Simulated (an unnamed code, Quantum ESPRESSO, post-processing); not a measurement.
# Band offsets of the AlP/BeTe(110) superlattice, 5 + 5 layers, a = 5.473 Å, part 6 of 7

Aim: valence and conduction offsets of the AlP/BeTe(110) superlattice, 5 + 5 layers, a = 5.473 Å from the line-up of mean potentials.

Quantum ESPRESSO 7.5; plane-wave DFT, LDA, GBRV ultrasoft pseudopotentials; cross-check by the unnamed code with PAW datasets.

So far. Step 3 (Self-consistent run of bulk AlP): The run needed 7 iterations to bring the estimated error under 1e-07 Ry. Step 11 (Self-consistent run of the superlattice): The run needed 12 iterations to bring the estimated error under 1e-07 Ry; the largest force on any atom, held or free, is 3.25 eV/Å.

## (13) Planar and running averages of the superlattice

ab.avg.in

```
1
ab.pot.dat
1.0
200
3
7.3132314349
```

Run with:

```console
> OMP_NUM_THREADS=1 average.x < ab.avg.in > ab.avg.out
```

Numbers of over 12 decimals in the logs are rounded to 6 here.

What it wrote:

```text
[banner, memory and clock lines left out]
Program AVERAGE v.7.5 starts

          URL

     Reading header from file  ab.pot.dat
     Reading data from file  ab.pot.dat
     Output written to file avg.dat

[...]
```

Numbers from this step:

| Item | Value |
| --- | --- |
| average.x's running mean in the AlP layers, on the run's own zero | 1.740 eV |
| slope of the running mean in the AlP layers | 3.28e-5 eV/Å |
| mean potential by an exact Fourier window in the AlP layers, on the run's own zero | 1.740 eV |
| average.x's running mean in the BeTe layers, on the run's own zero | 10.72 eV |
| slope of the running mean in the BeTe layers | 1.07e-4 eV/Å |
| mean potential by an exact Fourier window in the BeTe layers, on the run's own zero | 10.72 eV |

Electrostatic potential energy of an electron; zero at the Fermi level; window 3.8700 Å. Potential energy, running mean against z:

z (Å), potential energy, running mean (eV) and a bar from the least value:
```
      0.0      -2.43 ########
      0.5      -4.43 #
      1.0      -4.78 
      1.5      -4.61 #
      2.0      -4.49 #
      2.5      -4.64 
      3.0      -4.72 
      3.5      -4.58 #
      4.0      -4.50 #
      4.5      -4.67 
      5.0      -4.71 
      5.5      -4.54 #
      6.0      -4.52 #
      6.5      -4.72 
      7.0      -4.75 
      7.5      -3.57 ####
      8.0      -1.21 ###########
      8.5      -0.12 ###############
      9.0      -0.07 ###############
      9.5       1.32 ####################
     10.0       3.65 ###########################
     10.5       4.55 ##############################
     11.0       4.44 ##############################
     11.5       4.25 #############################
     12.0       4.33 #############################
     12.5       4.50 ##############################
     13.0       4.40 #############################
     13.5       4.25 #############################
     14.0       4.36 #############################
     14.5       4.51 ##############################
     15.0       4.36 #############################
     15.5       4.24 #############################
     16.0       4.40 #############################
     16.5       4.57 ##############################
     17.0       3.95 ############################
     17.5       1.75 #####################
     18.0       0.03 ###############
     18.5      -0.10 ###############
     19.0      -0.87 #############
```

## (14) Projections on atomic orbitals

Projections on atomic orbitals tell which layers and orbitals hold the states near the zero of energy.

pdos.in

```
&projwfc
  prefix = 'ab'
  outdir = './out'
  filpdos = 'pdos'
  Emin = 3.351
  Emax = 10.351
  DeltaE = 0.05
  ngauss = 0
  degauss = 0.006
/
```

Run with:

```console
> OMP_NUM_THREADS=1 mpirun -n 4 projwfc.x -in pdos.in > pdos.out
```

What it wrote:

```text
[banner, memory and clock lines left out]
Program PROJWFC v.7.5 starts

          URL

     ./out/ab.save/

     IMPORTANT: XC functional enforced from input :
     Exchange-correlation= PZ
                           (   1   1   0   0   0   0   0)
     Any further DFT definition will be discarded
     Please, verify this is what you really want

     Gaussian broadening (read from input): ngauss,degauss=   0    0.006000

     Calling projwave ....
     one sub-group per band group will be used

     linear algebra parallelized on   4 procs

  Problem Sizes
  natomwfc =           85
  nx       =           43
  nbnd     =           54
  nkstot   =           20
  npwx     =         2994
  nkb      =          270

     Atomic states used for projection
     (read from pseudopotential files):

     state #   1: atom   1 (Al ), wfc  1 (l=0 m= 1)
     state #   2: atom   1 (Al ), wfc  2 (l=1 m= 1)
     state #   3: atom   1 (Al ), wfc  2 (l=1 m= 2)
     state #   4: atom   1 (Al ), wfc  2 (l=1 m= 3)
     state #   5: atom   2 (P  ), wfc  1 (l=0 m= 1)
     state #   6: atom   2 (P  ), wfc  2 (l=1 m= 1)
     state #   7: atom   2 (P  ), wfc  2 (l=1 m= 2)
     state #   8: atom   2 (P  ), wfc  2 (l=1 m= 3)
     state #   9: atom   3 (Al ), wfc  1 (l=0 m= 1)
     state #  10: atom   3 (Al ), wfc  2 (l=1 m= 1)
     state #  11: atom   3 (Al ), wfc  2 (l=1 m= 2)
     state #  12: atom   3 (Al ), wfc  2 (l=1 m= 3)
     state #  13: atom   4 (P  ), wfc  1 (l=0 m= 1)
     state #  14: atom   4 (P  ), wfc  2 (l=1 m= 1)
     state #  15: atom   4 (P  ), wfc  2 (l=1 m= 2)
     state #  16: atom   4 (P  ), wfc  2 (l=1 m= 3)
     state #  17: atom   5 (Al ), wfc  1 (l=0 m= 1)
     state #  18: atom   5 (Al ), wfc  2 (l=1 m= 1)
     state #  19: atom   5 (Al ), wfc  2 (l=1 m= 2)
     state #  20: atom   5 (Al ), wfc  2 (l=1 m= 3)
     state #  21: atom   6 (P  ), wfc  1 (l=0 m= 1)
     state #  22: atom   6 (P  ), wfc  2 (l=1 m= 1)
     state #  23: atom   6 (P  ), wfc  2 (l=1 m= 2)
     state #  24: atom   6 (P  ), wfc  2 (l=1 m= 3)
     state #  25: atom   7 (Al ), wfc  1 (l=0 m= 1)
     state #  26: atom   7 (Al ), wfc  2 (l=1 m= 1)
     state #  27: atom   7 (Al ), wfc  2 (l=1 m= 2)
     state #  28: atom   7 (Al ), wfc  2 (l=1 m= 3)
     state #  29: atom   8 (P  ), wfc  1 (l=0 m= 1)
     state #  30: atom   8 (P  ), wfc  2 (l=1 m= 1)
     state #  31: atom   8 (P  ), wfc  2 (l=1 m= 2)
     state #  32: atom   8 (P  ), wfc  2 (l=1 m= 3)
     state #  33: atom   9 (Al ), wfc  1 (l=0 m= 1)
     state #  34: atom   9 (Al ), wfc  2 (l=1 m= 1)
     state #  35: atom   9 (Al ), wfc  2 (l=1 m= 2)
     state #  36: atom   9 (Al ), wfc  2 (l=1 m= 3)
     state #  37: atom  10 (P  ), wfc  1 (l=0 m= 1)
     state #  38: atom  10 (P  ), wfc  2 (l=1 m= 1)
     state #  39: atom  10 (P  ), wfc  2 (l=1 m= 2)
     state #  40: atom  10 (P  ), wfc  2 (l=1 m= 3)
     state #  41: atom  11 (Be ), wfc  1 (l=0 m= 1)
     state #  42: atom  11 (Be ), wfc  2 (l=0 m= 1)
     state #  43: atom  11 (Be ), wfc  3 (l=1 m= 1)
     state #  44: atom  11 (Be ), wfc  3 (l=1 m= 2)
     state #  45: atom  11 (Be ), wfc  3 (l=1 m= 3)
     state #  46: atom  12 (Te ), wfc  1 (l=0 m= 1)
     state #  47: atom  12 (Te ), wfc  2 (l=1 m= 1)
     state #  48: atom  12 (Te ), wfc  2 (l=1 m= 2)
     state #  49: atom  12 (Te ), wfc  2 (l=1 m= 3)
     state #  50: atom  13 (Be ), wfc  1 (l=0 m= 1)
     state #  51: atom  13 (Be ), wfc  2 (l=0 m= 1)
     state #  52: atom  13 (Be ), wfc  3 (l=1 m= 1)
     state #  53: atom  13 (Be ), wfc  3 (l=1 m= 2)
     state #  54: atom  13 (Be ), wfc  3 (l=1 m= 3)
     state #  55: atom  14 (Te ), wfc  1 (l=0 m= 1)
     state #  56: atom  14 (Te ), wfc  2 (l=1 m= 1)
     state #  57: atom  14 (Te ), wfc  2 (l=1 m= 2)
     state #  58: atom  14 (Te ), wfc  2 (l=1 m= 3)
     state #  59: atom  15 (Be ), wfc  1 (l=0 m= 1)
     state #  60: atom  15 (Be ), wfc  2 (l=0 m= 1)
     state #  61: atom  15 (Be ), wfc  3 (l=1 m= 1)
     state #  62: atom  15 (Be ), wfc  3 (l=1 m= 2)
     state #  63: atom  15 (Be ), wfc  3 (l=1 m= 3)
     state #  64: atom  16 (Te ), wfc  1 (l=0 m= 1)
     state #  65: atom  16 (Te ), wfc  2 (l=1 m= 1)
     state #  66: atom  16 (Te ), wfc  2 (l=1 m= 2)
     state #  67: atom  16 (Te ), wfc  2 (l=1 m= 3)
     state #  68: atom  17 (Be ), wfc  1 (l=0 m= 1)
     state #  69: atom  17 (Be ), wfc  2 (l=0 m= 1)
     state #  70: atom  17 (Be ), wfc  3 (l=1 m= 1)
     state #  71: atom  17 (Be ), wfc  3 (l=1 m= 2)
     state #  72: atom  17 (Be ), wfc  3 (l=1 m= 3)
     state #  73: atom  18 (Te ), wfc  1 (l=0 m= 1)
     state #  74: atom  18 (Te ), wfc  2 (l=1 m= 1)
     state #  75: atom  18 (Te ), wfc  2 (l=1 m= 2)
     state #  76: atom  18 (Te ), wfc  2 (l=1 m= 3)
     state #  77: atom  19 (Be ), wfc  1 (l=0 m= 1)
     state #  78: atom  19 (Be ), wfc  2 (l=0 m= 1)
     state #  79: atom  19 (Be ), wfc  3 (l=1 m= 1)
     state #  80: atom  19 (Be ), wfc  3 (l=1 m= 2)
     state #  81: atom  19 (Be ), wfc  3 (l=1 m= 3)
     state #  82: atom  20 (Te ), wfc  1 (l=0 m= 1)
     state #  83: atom  20 (Te ), wfc  2 (l=1 m= 1)
     state #  84: atom  20 (Te ), wfc  2 (l=1 m= 2)
     state #  85: atom  20 (Te ), wfc  2 (l=1 m= 3)

[... projections of each state ...]
Lowdin Charges:

     Atom #   1: total charge =   2.6914, s =  0.8604,
     Atom #   1: total charge =   2.6914, p =  1.8310, pz=  0.5967, px=  0.6046, py=  0.6297,
     Atom #   2: total charge =   5.2535, s =  1.3580,
     Atom #   2: total charge =   5.2535, p =  3.8955, pz=  1.3089, px=  1.2948, py=  1.2918,
     Atom #   3: total charge =   2.6206, s =  0.8566,
     Atom #   3: total charge =   2.6206, p =  1.7640, pz=  0.5885, px=  0.5892, py=  0.5863,
     Atom #   4: total charge =   5.3279, s =  1.3620,
     Atom #   4: total charge =   5.3279, p =  3.9659, pz=  1.3217, px=  1.3221, py=  1.3221,
     Atom #   5: total charge =   2.6129, s =  0.8554,
     Atom #   5: total charge =   2.6129, p =  1.7574, pz=  0.5854, px=  0.5826, py=  0.5894,
     Atom #   6: total charge =   5.3274, s =  1.3621,
     Atom #   6: total charge =   5.3274, p =  3.9653, pz=  1.3277, px=  1.3189, py=  1.3187,
     Atom #   7: total charge =   2.6206, s =  0.8566,
     Atom #   7: total charge =   2.6206, p =  1.7640, pz=  0.5885, px=  0.5892, py=  0.5863,
     Atom #   8: total charge =   5.3279, s =  1.3620,
     Atom #   8: total charge =   5.3279, p =  3.9659, pz=  1.3217, px=  1.3222, py=  1.3221,
     Atom #   9: total charge =   2.6914, s =  0.8604,
     Atom #   9: total charge =   2.6914, p =  1.8310, pz=  0.5967, px=  0.6046, py=  0.6297,
     Atom #  10: total charge =   5.2535, s =  1.3580,
     Atom #  10: total charge =   5.2535, p =  3.8955, pz=  1.3089, px=  1.2948, py=  1.2918,
     Atom #  11: total charge =   4.5118, s =  2.6875,
     Atom #  11: total charge =   4.5118, p =  1.8243, pz=  0.6248, px=  0.6087, py=  0.5908,
     Atom #  12: total charge =   5.4514, s =  1.3970,
     Atom #  12: total charge =   5.4514, p =  4.0545, pz=  1.3447, px=  1.3510, py=  1.3587,
     Atom #  13: total charge =   4.5919, s =  2.6966,
     Atom #  13: total charge =   4.5919, p =  1.8953, pz=  0.6326, px=  0.6277, py=  0.6349,
     Atom #  14: total charge =   5.3754, s =  1.3930,
     Atom #  14: total charge =   5.3754, p =  3.9824, pz=  1.3310, px=  1.3262, py=  1.3252,
     Atom #  15: total charge =   4.6015, s =  2.6981,
     Atom #  15: total charge =   4.6015, p =  1.9034, pz=  0.6381, px=  0.6343, py=  0.6309,
     Atom #  16: total charge =   5.3772, s =  1.3931,
     Atom #  16: total charge =   5.3772, p =  3.9842, pz=  1.3273, px=  1.3274, py=  1.3294,
     Atom #  17: total charge =   4.5919, s =  2.6966,
     Atom #  17: total charge =   4.5919, p =  1.8953, pz=  0.6326, px=  0.6277, py=  0.6349,
     Atom #  18: total charge =   5.3754, s =  1.3930,
     Atom #  18: total charge =   5.3754, p =  3.9824, pz=  1.3310, px=  1.3262, py=  1.3252,
     Atom #  19: total charge =   4.5118, s =  2.6875,
     Atom #  19: total charge =   4.5118, p =  1.8243, pz=  0.6248, px=  0.6087, py=  0.5908,
     Atom #  20: total charge =   5.4514, s =  1.3970,
     Atom #  20: total charge =   5.4514, p =  4.0545, pz=  1.3447, px=  1.3510, py=  1.3587,
     Spilling Parameter:   0.0048
```

Numbers from this step:

* spilling of the projection: 0.0048

The density of states has structure finer than the step of the table below, so its rows give means over 0.2 eV, whole bins alone (the curve runs from -3.00 to 2.30 eV). Peaks (eV: height): -2.75: 19.8, -2.45: 15.7, -1.65: 12.1.

Gaussian width 0.006 Ry; cut where the computed bands begin to run out. The density of states by energy, zero at the Fermi level; means over each step:

```csv
energy (eV),density of states (states/eV a cell)
-2.8,17.2
-2.6,12.4
-2.4,15.1
-2.2,13.4
-2.0,10.4
-1.8,10.0
-1.6,10.8
-1.4,7.27
-1.2,4.70
-1.0,2.81
-0.8,0.894
-0.6,0.00990
-0.4,0
-0.2,0
0.0,0
0.2,0
0.4,0.00106
0.6,0.196
0.8,1.18
1.0,1.66
1.2,3.29
1.4,3.57
1.6,4.97
1.8,5.81
2.0,8.30
2.2,12.0
```

Projected DOS an atom over height of the atomic layer and energy from the Fermi level. Columns are the atomic layers from the bottom up.

Ten even steps from '_' (0.00 states/eV) to '@' (0.91 states/eV), each cell a mean:
```
**********++++==++++
----==--------::----
::::::::::::::::::::
............::::::..
....................
____________________
____________________
____________________
____________________
____________________
____________________
____________________
____________________
..........__________
----------..........
**++**++**::::::::::
@@##%%##@@==--::--==
##########----------
@@@@##@@@@====--====
@@@@##@@@@****%%****
%%%%@@%%%%++######++
####%%####****##****
```
Columns: height of the atomic layer (Å) from 0 to 17.4; rows upwards: energy from the Fermi level (eV) from -3.00 to 2.30.

Löwdin valence electrons by atom:

```csv
atom,Löwdin valence electrons (e)
Al1,2.69
P2,5.25
Al3,2.62
P4,5.33
Al5,2.61
P6,5.33
Al7,2.62
P8,5.33
Al9,2.69
P10,5.25
Be11,4.51
Te12,5.45
Be13,4.59
Te14,5.38
Be15,4.60
Te16,5.38
Be17,4.59
Te18,5.38
Be19,4.51
Te20,5.45
```

The atomic orbitals miss 0.5 % of the occupied states; for empty states the projections can miss much more.

## (15) The line-up

Each edge is taken over its own crystal's mean potential and then placed on the mean potential of those layers in the superlattice:

```
crystal  valence top − mean (eV)  conduction bottom − mean (eV)  mean in the superlattice (eV)
    AlP                    3.784                          5.241                          1.740
   BeTe                   -5.291                         -3.671                         10.722
```

Valence offset = (-5.291 + 10.722) − (3.784 + 1.740) = -0.094 eV; conduction offset = 0.069 eV.

## (16) The same in the unnamed code of bulk AlP

A second code with its own PAW datasets, on the same atoms.

Level of this step: plane-wave DFT, LDA, unnamed-code PAW (unnamed code).

input.yaml

```yaml
crystal:
  lattice:
    - [5.473, 0.0, 0.0]
    - [0.0, 3.8699954134, 0.0]
    - [0.0, 0.0, 3.8699954134]
  atoms:
    - { symbol: Al, position: [0.0, 0.0, 0.0] }
    - { symbol: P, position: [0.25, 0.5, 0.0] }
    - { symbol: Al, position: [0.5, 0.5, 0.5] }
    - { symbol: P, position: [0.75, 0.0, 0.5] }
kpoints:
  mp_grid: { grid: [6, 8, 8] }
hamiltonian:
  xc: lda
scf:
  occupations: { method: fermi_dirac, width: 0.02 }
  convergence: { dr2_threshold: 1.0e-08 }
output:
  eigenvalues: true
checkpoint:
  write: az.a.run
  compress: false
  write_wavefunctions: false
```

Run with:

```console
> dft run input.yaml --threads 4 --pin off --max-ram 8192MiB --backend cpu --events-out ev --progress --plain --runs-dir out
```

What it wrote:

```text
[...]
Crystal: 4 atoms, lattice volume = 81.968 Å³
Basis set: ecut = 420 eV, 1611 PW (Γ)
Bands: 12, of which v1, the nominal top of the filled ones, is band 8 counted from 1 (7 counted from 0)
Symmetry: 16 space group operations
[...]
k-points: 60 of 384 (time reversal used)
[...]
SCF iter   1: F=—  HF=-2480.079240 eV  |F-HF|=—  |Δ(HF+E_count)|=         —  Δρ=4.39e-3  dr2=1.68e-2  ethr=1.77e-3  ⟨swp⟩=8.0  Hψ=5971  notcnv=0
[...]
SCF iter   6: F=-2480.073940 eV  HF=-2480.073940 eV  |F-HF|=4.39e-10  |Δ(HF+E_count)|=  2.15e-10  Δρ=6.63e-7  dr2=5.02e-10  ethr=6.25e-11  ⟨swp⟩=4.0  Hψ=2692  notcnv=0
SCF 1 converged in 6 iterations: F = -2480.073940 eV  dr2 = 5.02e-10
[...]
SCF converged after 6 iterations
Free energy (F): -2480.073940 eV
[...]
Internal energy: -2480.073940 eV  (E = F + TS)
E sigma→0 (E₀):  -2480.073940 eV
Fermi energy:    5.530181 eV
[...]
--- Band table (eV; the first three rows and the last of 60) ---
  k-point 0: bands = [... 4 lower, 2.6970, 4.7968, 4.7968, 4.7968, 6.2576, 7.1313, 7.8422, 9.2626]
  k-point 1: bands = [... 4 lower, 2.7923, 3.9685, 4.5176, 4.7698, 6.6314, 7.8717, 8.3870, 9.2390]
  k-point 2: bands = [... 4 lower, 2.5844, 3.0665, 3.7823, 4.6529, 7.1079, 8.8711, 9.3859, 9.6905]
  k-point 59: bands = [... 4 lower, 1.6149, 1.6149, 1.9724, 1.9724, 9.0125, 9.0125, 10.6001, 10.6001]
```

The job ended after 1.5 s (4 threads; peak memory 0.41 GiB).

Read from the output:

| Property | Result |
| --- | --- |
| free energy | -2480.0739 eV |
| Fermi energy | 5.530 eV |
| gap by band count | 1.461 eV |
| symmetry operations | 16 |

## (17) Cross-check with the unnamed code of bulk BeTe

input.yaml, the sections that differ from step 16:

```yaml
crystal:
  lattice:
    - [5.473, 0.0, 0.0]
    - [0.0, 3.8699954134, 0.0]
    - [0.0, 0.0, 3.8699954134]
  atoms:
    - { symbol: Be, position: [0.0, 0.0, 0.0] }
    - { symbol: Te, position: [0.25, 0.5, 0.0] }
    - { symbol: Be, position: [0.5, 0.5, 0.5] }
    - { symbol: Te, position: [0.75, 0.0, 0.5] }
checkpoint:
  write: az.b.run
  compress: false
  write_wavefunctions: false
# kpoints, hamiltonian, scf, output: as in step 16
```

What it wrote:

```text
[...]
Crystal: 4 atoms, lattice volume = 81.968 Å³
Basis set: ecut = 420 eV, 1611 PW (Γ)
Bands: 22, of which v1, the nominal top of the filled ones, is band 18 counted from 1 (17 counted from 0)
Symmetry: 16 space group operations
[...]
k-points: 60 of 384 (time reversal used)
[...]
SCF iter   1: F=—  HF=-13832.274898 eV  |F-HF|=—  |Δ(HF+E_count)|=         —  Δρ=4.95e-3  dr2=1.49e-2  ethr=1.77e-3  ⟨swp⟩=7.1  Hψ=7149  notcnv=0
[...]
SCF iter   7: F=-13832.269324 eV  HF=-13832.269324 eV  |F-HF|=1.72e-9  |Δ(HF+E_count)|=   3.37e-9  Δρ=1.32e-6  dr2=1.85e-9  ethr=2.78e-11  ⟨swp⟩=3.5  Hψ=3548  notcnv=0
SCF 1 converged in 7 iterations: F = -13832.269324 eV  dr2 = 1.85e-9
[...]
SCF converged after 7 iterations
Free energy (F): -13832.269324 eV
[...]
Internal energy: -13832.269324 eV  (E = F + TS)
E sigma→0 (E₀):  -13832.269324 eV
Fermi energy:    9.186315 eV
[...]
--- Band table (eV; the first three rows and the last of 60) ---
  k-point 0: bands = [... 14 lower, 5.3787, 8.3465, 8.3465, 8.3465, 10.0253, 10.9135, 11.8925, 11.8925]
  k-point 1: bands = [... 14 lower, 5.4959, 7.4222, 7.8855, 8.2793, 10.4198, 11.6150, 12.0140, 12.0653]
  k-point 2: bands = [... 14 lower, 5.8353, 5.8751, 6.8894, 8.0407, 10.8782, 12.3838, 12.3891, 12.9409]
  k-point 59: bands = [... 14 lower, 4.1730, 4.1730, 4.7078, 4.7078, 13.6175, 13.6175, 13.8044, 13.8044]
```

It took 2.3 s on 4 threads; peak memory 0.39 GiB.

Numbers from this step:

| Quantity | Value |
| --- | --- |
| free energy | -13832.2693 eV |
| Fermi energy | 9.186 eV |
| gap by band count | 1.679 eV |

## (18) Offsets by the unnamed code's align-bands

Level of this step: band offsets by dft align-bands; plane-wave DFT, LDA, unnamed-code PAW (unnamed code).

align.yaml

```yaml
offset:
  left:
    bulk: { run: az.a.run }
    window: [1.934997706717, 5.804993120151]
    period: 3.869995413434
  right:
    bulk: { run: az.b.run }
    window: [11.6099862403, 15.47998165374]
    period: 3.869995413434
  interface: { run: relax.run, axis: 3 }
```

Run with:

```console
> dft align-bands align.yaml -- --threads 4 --pin off
```

What it wrote:

```text
valence offset -0.077 eV, conduction offset +0.141 eV (right less left)
  left: levels by lda on the potential of lda; from 1.93 to 5.80 Å its average varies by 0.0078 eV and climbs by +0.0000; the bulk's density to 0.00 %
  right: levels by lda on the potential of lda; from 11.61 to 15.48 Å its average varies by 0.0088 eV and climbs by -0.0000; the bulk's density to 0.00 %
  line-up +1.1330 eV
```

Run time: 13 s. Hardware: 4 threads.

Numbers from this step:

```
valence offset                                          : -0.07722 eV
conduction offset                                       : 0.1408 eV
step of the mean potential                              : 1.133 eV
first crystal's valence top on the superlattice's zero  : 6.612 eV
first crystal's conduction bottom on that zero          : 8.073 eV
second crystal's valence top on the superlattice's zero : 6.535 eV
second crystal's conduction bottom on that zero         : 8.214 eV
```

The step of the mean potential differs from pw.x's, since each set of potentials has its own local parts; only the offsets compare.

## (19) All levels side by side

All levels:

```csv
level,valence offset (eV),conduction offset (eV),CPU time (s)
QE LDA GBRV ultrasoft,-0.09362,0.06938,-
unnamed-code LDA PAW,-0.07722,0.1408,112.9
```

The times are CPU seconds on a shared host, for the superlattice and both crystals; the unnamed code's time holds its run of the superlattice.

(Continued in part 7 of 7.)

[Logs are printed without paths, hosts, clocks, repeated set-up lines and the standing remarks that a program may print on its own settings, such as how far it seeks lower states.]

[Hosts, paths, dates, database ids (printed as entryN), source tags and the programs' standing remarks are cut or masked in the printed files.]

[Maps of the electrostatic potential energy from the unnamed code leave out the sawtooth potential of an applied field or a dipole correction, so their vacuum need not be flat; planar profiles and work functions include it.]
